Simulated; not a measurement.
# Gaps and forces of random alloy of the diamond Si-C (dilute carbon) line, x = 0.0938 (64 atoms) up the ladder of functionals, part 2 of 3

Wanted: a ladder of functionals for random alloy of the diamond Si-C (dilute carbon) line, x = 0.0938 (64 atoms) at one geometry.

Kohn-Sham DFT, PBE, PAW (set soft_2), plane waves.

The cell: 58 Si and 6 C. The host structure and its lattice constant were typed by rule, without a check against the phase diagram. Sampling is at Γ alone, for a cell whose shortest periodic width is 11 Å.

So far. Step 3 (Functional HSE06): Forces differ from the reference by 74 meV/Å r.m.s., 7.2 % of their size; the pressure by -1.8 GPa and the gap by +0.61 eV. It took 95 s and 25 cycles; the reference's time can't be set against it, since the two runs asked for unlike analyses.

**4. Functional r2SCAN (500 eV)**

The meta-GGA r2SCAN uses the kinetic energy density as well as the density and its gradient. Besides, the cutoff goes from 420 to 500 eV.

This step: Kohn-Sham DFT, r2SCAN, PAW (set soft_2), plane waves.

The input, input.yaml:

```yaml
crystal:
  lattice:
    - [10.58099, 0.0, 0.0]
    - [0.0, 10.58099, 0.0]
    - [0.0, 0.0, 10.58099]
  atoms:
    [... the 64 atom lines of step 2 ...]
kpoints:
  mp_grid: { grid: [1, 1, 1] }
hamiltonian:
  xc: r2scan
scf:
  occupations: { method: fixed }
output:
  forces: true
  stress: true
  populations: true
  dos:
    method: { smearing: { sigma: 0.08 } }
    de: 0.1
    projected: { site_lists: { C: [C], Si: [Si] } }
  eigenvalues: true
```

The run is started by

```
$ dft run input.yaml --threads 4 --pin off --max-ram 8192MiB --backend cpu --events-out ev --progress --plain --runs-dir out
```

The log of the run:

```text
[...]
Crystal: 64 atoms, lattice volume = 1184.620 Å³
Basis set: ecut = 500 eV, 30095 PW (Γ), exchange–correlation on 320×320×320 points (64 copies of the dense FFT grid, shifted against one another)
Bands: 192, of which v1, the nominal top of the filled ones, is band 128 counted from 1 (127 counted from 0)
Symmetry: 1 space group operations
[...]
k-points: 1
[...]
SCF iter   1: F=—  HF=-38547.494414 eV  |F-HF|=—  |Δ(HF+E_count)|=         —  Δρ=5.99e-3  dr2=3.67e-1  dr2_τ=6.40e-1  ethr=1.77e-3  ⟨swp⟩=5.0  Hψ=714  notcnv=0  defer=60
[...]
SCF iter   8: F=—  HF=-38548.127987 eV  |F-HF|=—  |Δ(HF+E_count)|=   5.34e-7  Δρ=4.31e-6  dr2=3.66e-7  dr2_τ=2.77e-8  ethr=3.93e-10  ⟨swp⟩=2.0  Hψ=265  notcnv=0  defer=55
SCF iter   9: F=-38548.127986 eV  HF=-38548.127986 eV  |F-HF|=1.51e-8  |Δ(HF+E_count)|=   2.98e-8  Δρ=1.34e-6  dr2=2.91e-8  dr2_τ=2.52e-9  ethr=3.91e-11  ⟨swp⟩=20.0  Hψ=1511  notcnv=0
SCF 1 converged in 9 iterations: F = -38548.127986 eV  dr2 = 2.91e-8
[...]
SCF converged after 9 iterations
Free energy (F): -38548.127986 eV
[...]
Internal energy: -38548.127986 eV  (E = F + TS)
E sigma→0 (E₀):  -38548.127986 eV
Fermi energy:    6.465608 eV
[...]
Σ components = -38548.127986   (vs F -38548.127986, Δ=0.00e0)
--- Forces (eV/Å), atoms counted from 1 ---
  atom   1  Si    -0.75196684     0.25951872    -0.11761573
  atom   2  Si     2.10452248    -1.65902860     1.93430156
  atom   3  Si    -0.56624290     0.38006728    -0.44830243
  atom   4  Si    -0.12456510    -0.25201075     0.89560271
[...]
atom  64  Si     0.04298649    -0.00121966     0.10948600
  max |Σ_I F_I| component: 2.07e-5 eV/Å
--- Stress (GPa, compression-positive) ---
        2.277148      -0.129040       0.342488
       -0.129040       2.445045      -0.196008
        0.342488      -0.196008       2.347102
  P = ⅓ Tr σ = 2.3564 GPa (23.564 kbar)
--- Band table (eV) ---
[...]
--- Löwdin populations: 64 sites ---
  site symbol       q [e]
     0     Si      3.9716
     1     Si      3.7770
     2     Si      3.9640
[...]
63     Si      3.9657
  spilling = 0.010277 (of n_electrons = 256.000000)
```

It took 21 s on 4 threads of AMD EPYC 7B13 (Zen 3), shared host; peak memory 2.9 GiB; 78 s of CPU time.

Forces differ from the reference by 28 meV/Å r.m.s., 2.8 % of their size; the pressure by -1.3 GPa and the gap by +0.15 eV. It took 21 s and 9 cycles; the reference's time can't be set against it, since the two runs asked for unlike analyses.

**5. Functional LDA**

LDA has no gradient correction and tends to overbind.

This step: Kohn-Sham DFT, LDA, PAW (set soft_2), plane waves.

Edit input.yaml of step 4 so:

```diff
@@ -10,3 +10,3 @@
 hamiltonian:
-  xc: r2scan
+  xc: lda
 scf:
```

The log of the run:

```text
[...]
Crystal: 64 atoms, lattice volume = 1184.620 Å³
Basis set: ecut = 420 eV, 23031 PW (Γ)
Bands: 192, of which v1, the nominal top of the filled ones, is band 128 counted from 1 (127 counted from 0)
Symmetry: 1 space group operations
[...]
k-points: 1
[...]
SCF iter   1: F=—  HF=-36731.592589 eV  |F-HF|=—  |Δ(HF+E_count)|=         —  Δρ=4.62e-3  dr2=3.93e-1  ethr=1.77e-3  ⟨swp⟩=5.0  Hψ=714  notcnv=0  defer=60
[...]
SCF iter   8: F=—  HF=-36731.454586 eV  |F-HF|=—  |Δ(HF+E_count)|=   4.65e-7  Δρ=5.93e-6  dr2=4.53e-7  ethr=3.16e-9  ⟨swp⟩=2.0  Hψ=256  notcnv=0  defer=55
SCF iter   9: F=-36731.454586 eV  HF=-36731.454586 eV  |F-HF|=8.47e-9  |Δ(HF+E_count)|=   1.24e-7  Δρ=1.66e-6  dr2=4.81e-8  ethr=3.91e-11  ⟨swp⟩=22.0  Hψ=1472  notcnv=0
SCF 1 converged in 9 iterations: F = -36731.454586 eV  dr2 = 4.81e-8
[...]
SCF converged after 9 iterations
Free energy (F): -36731.454586 eV
[...]
Internal energy: -36731.454586 eV  (E = F + TS)
E sigma→0 (E₀):  -36731.454586 eV
Fermi energy:    6.343295 eV
[...]
Σ components = -36731.454586   (vs F -36731.454586, Δ=0.00e0)
--- Forces (eV/Å), atoms counted from 1 ---
  atom   1  Si    -0.71434099     0.21090587    -0.11416451
  atom   2  Si     2.00262568    -1.58250539     1.81917905
  atom   3  Si    -0.54069657     0.35998966    -0.40850767
  atom   4  Si    -0.13289248    -0.22973841     0.82476520
[...]
atom  64  Si     0.02701586    -0.00083720     0.09752854
  max |Σ_I F_I| component: 1.18e-4 eV/Å
--- Stress (GPa, compression-positive) ---
       -0.381777      -0.102947       0.318496
       -0.102947      -0.222934      -0.181929
        0.318496      -0.181929      -0.312374
  P = ⅓ Tr σ = -0.3057 GPa (-3.057 kbar)
--- Band table (eV) ---
[...]
--- Löwdin populations: 64 sites ---
  site symbol       q [e]
     0     Si      3.9716
     1     Si      3.7981
     2     Si      3.9671
[...]
63     Si      3.9677
  spilling = 0.009336 (of n_electrons = 256.000000)
```

It took 6.4 s on 4 threads; peak memory 0.99 GiB.

Forces differ from the reference by 23 meV/Å r.m.s., 2.2 % of their size; the pressure by -4.0 GPa and the gap by -0.077 eV.

**6. Functional HSE06, support functions**

HSE06 mixes in a quarter of exact exchange at short range, which counters self-interaction, at a higher cost. Besides, the basis becomes support functions.

This step: Kohn-Sham DFT, HSE06, PAW (set soft_2), localised support functions (medium).

input.yaml, the sections that differ from step 5:

```yaml
hamiltonian:
  xc: hse06
scf:
  occupations: { method: fixed }
  eigensolver: { kind: { support_functions: { accuracy: medium } } }
  max_iter: 150
output:
  forces: true
  stress: true
  populations: true
  dos:
    method: { smearing: { sigma: 0.08 } }
    de: 0.1
    projected: { site_lists: { C: [C], Si: [Si] } }
# crystal, kpoints: as in step 5
```

The log of the run:

```text
Warning: scf.eigensolver.kind.support_functions: disabling space-group detection — the functions' gradient is summed over unrotated k-points, so no spatial operation reduces the k-mesh or symmetrises the density; time reversal is kept, so that k and −k are solved as one point where they differ and the mesh holds both, and exact exchange and, on two spinor components, a DFT+U term hold to it where the run has them: [...]
settings of this run that can trade accuracy for cost: scf.eigensolver.kind.support_functions [...]
[...]
Crystal: 64 atoms, lattice volume = 1184.620 Å³
Basis set: ecut = 420 eV, 23031 PW (Γ), exchange–correlation on 150×150×150 points (8 copies of the dense FFT grid, shifted against one another)
Bands: 154, of which v1, the nominal top of the filled ones, is band 128 counted from 1 (127 counted from 0)
Symmetry: 1 space group operations
k-points: 1
[...]
Frozen-core exchange: fock
the exchange is summed on every point of a grid of 48 × 48 × 48, since by a count of pairs a coarse grid of it takes 4.53 times the work, which unasked may be 1.00. A run that takes a coarse grid, as one with more room, another radius or other atoms can, [...]
SCF iter   1: F=—  HF=-38380.273003 eV  |F-HF|=—  |Δ(HF+E_count)|=         —  Δρ=4.89e-2  dr2=3.52e1  ethr=1.00e-1
[...]
SCF iter  12: F=—  HF=-38382.146871 eV  |F-HF|=—  |Δ(HF+E_count)|=   4.50e-5  Δρ=1.02e-5  dr2=1.87e-6  ethr=1.38e-9  κ⁻¹=1.4e-6(r=8)
SCF iter  13: F=-38382.146949 eV  HF=-38382.146949 eV  |F-HF|=2.46e-7  |Δ(HF+E_count)|=   7.81e-5  Δρ=3.95e-6  dr2=2.89e-7  ethr=7.30e-10
No other occupation of the levels around the gap (0.964 eV) was tried. Of the excitations found among 13 occupied and 13 unoccupied levels over 3.42 eV the one that comes closest to being self-consistent, from an occupied level near Si atom 49 (100 % of it band 127) into an unoccupied one near C atom 12 (100 % of it band 128), [...]
SCF 1 converged in 13 iterations: F = -38382.147341 eV  dr2 = 2.89e-7
[...]
WARN: the highest levels that this run reads, those above 8.536 eV (absolute, not from the Fermi level), are not checked for states that the support functions miss: one can be lacking among them
output.dos: on the support functions the solved levels are converged up to 2.615 eV from the Fermi level, so that the curves end at 2.114 eV, below the run's highest bands: a larger scf.n_extra_bands or scf.max_iter (beside forces or a stress its default or more) can extend them
SCF converged after 13 iterations
[...]
Free energy (F): -38382.147341 eV
Frozen-core exchange: fock
[...]
Internal energy: -38382.147341 eV  (E = F + TS)
E sigma→0 (E₀):  -38382.147341 eV
Fermi energy:    6.164885 eV
[...]
Σ components = -38382.147341   (vs F -38382.147341, Δ=0.00e0)
--- Forces (eV/Å), atoms counted from 1 ---
  atom   1  Si    -0.78724777     0.28062610    -0.11966279
  atom   2  Si     2.19588698    -1.74542884     2.03291900
  atom   3  Si    -0.58311979     0.39584710    -0.46142765
  atom   4  Si    -0.12407528    -0.24386034     0.90583527
[...]
atom  64  Si     0.03179071    -0.00972815     0.11591551
  max |Σ_I F_I| component: 5.01e-4 eV/Å
--- Stress (GPa, compression-positive) ---
        1.788751      -0.141620       0.351084
       -0.141619       1.946198      -0.192603
        0.351084      -0.192603       1.855846
  P = ⅓ Tr σ = 1.8636 GPa (18.636 kbar)
--- Band table (eV) ---
[...]
guard bands above this table: 11 of the run's 154 bands (output.publish_guard_bands: true publishes all)
--- Löwdin populations: 64 sites ---
  site symbol       q [e]
     0     Si      3.9720
     1     Si      3.7748
     2     Si      3.9642
[...]
63     Si      3.9683
  spilling = 0.010100 (of n_electrons = 256.000000)
[...]
```

Elapsed: 7.1 min, on 4 threads; peak memory 6.7 GiB; 28 min of CPU time.

The program notes that the band table was not solved further than the SCF left it, no search for missed states was made and it switched symmetry off.

Keys that differ from the reference: hamiltonian.xc = "hse06", support_functions.accuracy = "medium" and scf.max_iter = 150.

Forces differ from the reference by 74 meV/Å r.m.s., 7.2 % of their size; the pressure by -1.8 GPa and the gap by +0.61 eV. It took 7.1 min and 13 cycles; the reference's time can't be set against it, since the two runs asked for unlike analyses. The two runs also began from different starting densities, which bears on cycles and time. Against plane waves with the same functional the forces differ by 0.14 meV/Å r.m.s.

**7. Functional PBE0**

PBE0 mixes in a quarter of exact exchange at all ranges.

This step: Kohn-Sham DFT, PBE0, PAW (set soft_2), plane waves.

input.yaml, the sections that differ from step 6:

```yaml
hamiltonian:
  xc: pbe0
scf:
  occupations: { method: fixed }
output:
  forces: true
  stress: true
  populations: true
  dos:
    method: { smearing: { sigma: 0.08 } }
    de: 0.1
    projected: { site_lists: { C: [C], Si: [Si] } }
  eigenvalues: true
# crystal, kpoints: as in step 6
```

The log of the run:

```text
[...]
Crystal: 64 atoms, lattice volume = 1184.620 Å³
Basis set: ecut = 420 eV, 23031 PW (Γ), exchange–correlation on 144×144×144 points (8 copies of the dense FFT grid, shifted against one another)
Bands: 192, of which v1, the nominal top of the filled ones, is band 128 counted from 1 (127 counted from 0)
Symmetry: 1 space group operations
[...]
k-points: 1
[...]
SCF iter   1: F=—  HF=-38354.696036 eV  |F-HF|=—  |Δ(HF+E_count)|=         —  Δρ=3.51e-3  dr2=2.41e-1  ethr=1.77e-3  ⟨swp⟩=12.0  Hψ=1154  notcnv=0
[...]
SCF iter   8: F=—  HF=-38354.648964 eV  |F-HF|=—  |Δ(HF+E_count)|=   2.82e-5  Δρ=3.83e-5  dr2=2.30e-5  ethr=2.50e-8  ⟨swp⟩=4.0  Hψ=520  notcnv=0
SCF iter   9: F=-38354.648974 eV  HF=-38354.648972 eV  |F-HF|=1.37e-6  |Δ(HF+E_count)|=   8.40e-6  Δρ=1.49e-5  dr2=2.48e-6  ethr=8.98e-9  ⟨swp⟩=4.0  Hψ=494  notcnv=0
SCF 1 stopped early in 9 iterations: F = -38354.648974 eV  dr2 = 2.48e-6
[...]
Exchange kernel: α = 0.2500, full range, Wigner–Seitz truncation, v(0) = 3837.0325 eV·Å³, q-mesh 1×1×1, nearest image of the exchange supercell L = 10.58 Å, pair-density grid 50×50×50, without the augmentation charges, whose exchange is taken in its separable form (sized by the pseudopotential files, 72×72×72 at the most)
Frozen-core exchange: fock
SCF iter   1: F=—  HF=-38392.440574 eV  |F-HF|=—  |Δ(HF+E_count)|=         —  Δρ=3.85e-3  dr2=1.32e-1  ethr=9.69e-9  ⟨swp⟩=14.0  Hψ=1672  notcnv=0
[...]
SCF iter   8: F=—  HF=-38392.551199 eV  |F-HF|=—  |Δ(HF+E_count)|=   7.08e-4  Δρ=7.31e-5  dr2=1.73e-4  ethr=9.69e-9  ⟨swp⟩=5.0  Hψ=769  notcnv=0
SCF iter   9: F=-38392.551243 eV  HF=-38392.551265 eV  |F-HF|=2.11e-5  |Δ(HF+E_count)|=   6.57e-5  Δρ=3.61e-5  dr2=3.61e-5  ethr=9.69e-9  ⟨swp⟩=6.0  Hψ=622  notcnv=0
SCF 2 stopped early in 9 iterations: F = -38392.551243 eV  dr2 = 3.61e-5
[...]
hybrid outer 1: dexx = +2.107e-1 eV, tail = 8.59e-5 eV
[...]
Frozen-core exchange: fock
SCF iter   1: F=—  HF=-38392.549909 eV  |F-HF|=—  |Δ(HF+E_count)|=         —  Δρ=2.02e-5  dr2=1.81e-5  ethr=1.68e-7  ⟨swp⟩=4.0  Hψ=447  notcnv=0
[...]
SCF iter   6: F=—  HF=-38392.549913 eV  |F-HF|=—  |Δ(HF+E_count)|=   7.82e-9  Δρ=6.98e-7  dr2=1.55e-8  ethr=1.78e-11  ⟨swp⟩=9.0  Hψ=567  notcnv=0
SCF iter   7: F=-38392.549913 eV  HF=-38392.549913 eV  |F-HF|=1.54e-9  |Δ(HF+E_count)|=   3.19e-9  Δρ=2.80e-7  dr2=2.27e-9  ethr=5.76e-12  ⟨swp⟩=9.0  Hψ=555  notcnv=0
SCF 3 converged in 7 iterations: F = -38392.549913 eV  dr2 = 2.27e-9
[...]
Free energy (F): -38392.549913 eV
Frozen-core exchange: fock
[...]
Internal energy: -38392.549913 eV  (E = F + TS)
E sigma→0 (E₀):  -38392.549913 eV
Fermi energy:    5.810185 eV
[...]
Σ components = -38392.549913   (vs F -38392.549913, Δ=0.00e0)
--- Forces (eV/Å), atoms counted from 1 ---
  atom   1  Si    -0.79070959     0.28431980    -0.12022235
  atom   2  Si     2.20545023    -1.75357488     2.04335598
  atom   3  Si    -0.58558887     0.39803357    -0.46328208
  atom   4  Si    -0.12365804    -0.24451316     0.90921285
[...]
atom  64  Si     0.03230867    -0.01080819     0.11717619
  max |Σ_I F_I| component: 8.67e-6 eV/Å
--- Stress (GPa, compression-positive) ---
        1.610679      -0.143070       0.351692
       -0.143070       1.767659      -0.191888
        0.351692      -0.191888       1.678146
  P = ⅓ Tr σ = 1.6855 GPa (16.855 kbar)
--- Band table (eV) ---
[...]
--- Löwdin populations: 64 sites ---
  site symbol       q [e]
     0     Si      3.9723
     1     Si      3.7740
     2     Si      3.9643
[...]
63     Si      3.9686
  spilling = 0.010083 (of n_electrons = 256.000000)
```

Elapsed: 1.7 min, on 4 threads; peak memory 2.4 GiB; 6.3 min of CPU time.

Forces differ from the reference by 79 meV/Å r.m.s., 7.6 % of their size; the pressure by -2.0 GPa and the gap by +1.3 eV. It took 1.7 min and 25 cycles; the reference's time can't be set against it, since the two runs asked for unlike analyses.

**8. Functional PBEsol**

PBEsol restores the gradient expansion of exchange for slowly varying densities and usually gives shorter bonds in solids than PBE.

This step: Kohn-Sham DFT, PBEsol, PAW (set soft_2), plane waves.

Edit input.yaml of step 7 so:

```diff
@@ -10,3 +10,3 @@
 hamiltonian:
-  xc: pbe0
+  xc: pbesol
 scf:
```

The log of the run:

```text
[...]
Crystal: 64 atoms, lattice volume = 1184.620 Å³
Basis set: ecut = 420 eV, 23031 PW (Γ), exchange–correlation on 144×144×144 points (8 copies of the dense FFT grid, shifted against one another)
Bands: 192, of which v1, the nominal top of the filled ones, is band 128 counted from 1 (127 counted from 0)
Symmetry: 1 space group operations
[...]
k-points: 1
[...]
SCF iter   1: F=—  HF=-37498.960735 eV  |F-HF|=—  |Δ(HF+E_count)|=         —  Δρ=3.15e-3  dr2=2.46e-1  ethr=1.77e-3  ⟨swp⟩=5.0  Hψ=714  notcnv=0  defer=60
[...]
SCF iter   8: F=—  HF=-37498.920587 eV  |F-HF|=—  |Δ(HF+E_count)|=   1.89e-7  Δρ=5.07e-6  dr2=3.15e-7  ethr=3.11e-9  ⟨swp⟩=2.0  Hψ=256  notcnv=0  defer=55
SCF iter   9: F=-37498.920587 eV  HF=-37498.920587 eV  |F-HF|=4.38e-9  |Δ(HF+E_count)|=   2.12e-7  Δρ=1.23e-6  dr2=2.75e-8  ethr=3.91e-11  ⟨swp⟩=22.0  Hψ=1500  notcnv=0
SCF 1 converged in 9 iterations: F = -37498.920587 eV  dr2 = 2.75e-8
[...]
SCF converged after 9 iterations
Free energy (F): -37498.920587 eV
[...]
Internal energy: -37498.920587 eV  (E = F + TS)
E sigma→0 (E₀):  -37498.920587 eV
Fermi energy:    6.482563 eV
[...]
Σ components = -37498.920587   (vs F -37498.920587, Δ=0.00e0)
--- Forces (eV/Å), atoms counted from 1 ---
  atom   1  Si    -0.73578165     0.20843004    -0.11903787
  atom   2  Si     2.04459221    -1.61478343     1.85279308
  atom   3  Si    -0.55084448     0.36808086    -0.41816862
  atom   4  Si    -0.14022902    -0.22905599     0.83211692
[...]
atom  64  Si     0.02164840     0.00427205     0.09901432
  max |Σ_I F_I| component: 1.02e-5 eV/Å
--- Stress (GPa, compression-positive) ---
        1.552578      -0.092856       0.312193
       -0.092856       1.708750      -0.172351
        0.312193      -0.172351       1.625333
  P = ⅓ Tr σ = 1.6289 GPa (16.289 kbar)
--- Band table (eV) ---
[...]
--- Löwdin populations: 64 sites ---
  site symbol       q [e]
     0     Si      3.9726
     1     Si      3.7972
     2     Si      3.9678
[...]
63     Si      3.9679
  spilling = 0.009314 (of n_electrons = 256.000000)
```

It took 7 s on 4 threads; peak memory 1.1 GiB; 25 s of CPU time.

Forces differ from the reference by 11 meV/Å r.m.s., 1.0 % of their size; the pressure by -2.1 GPa and the gap by -0.100 eV.

[end of part 2 of 3]

[Logs are printed without paths, hosts, clocks, repeated set-up lines and the standing remarks that a program may print on its own settings, such as how far it seeks lower states.]

[Hosts, paths, dates, database ids (printed as entryN), source tags and the programs' standing remarks are cut or masked in the printed files.]
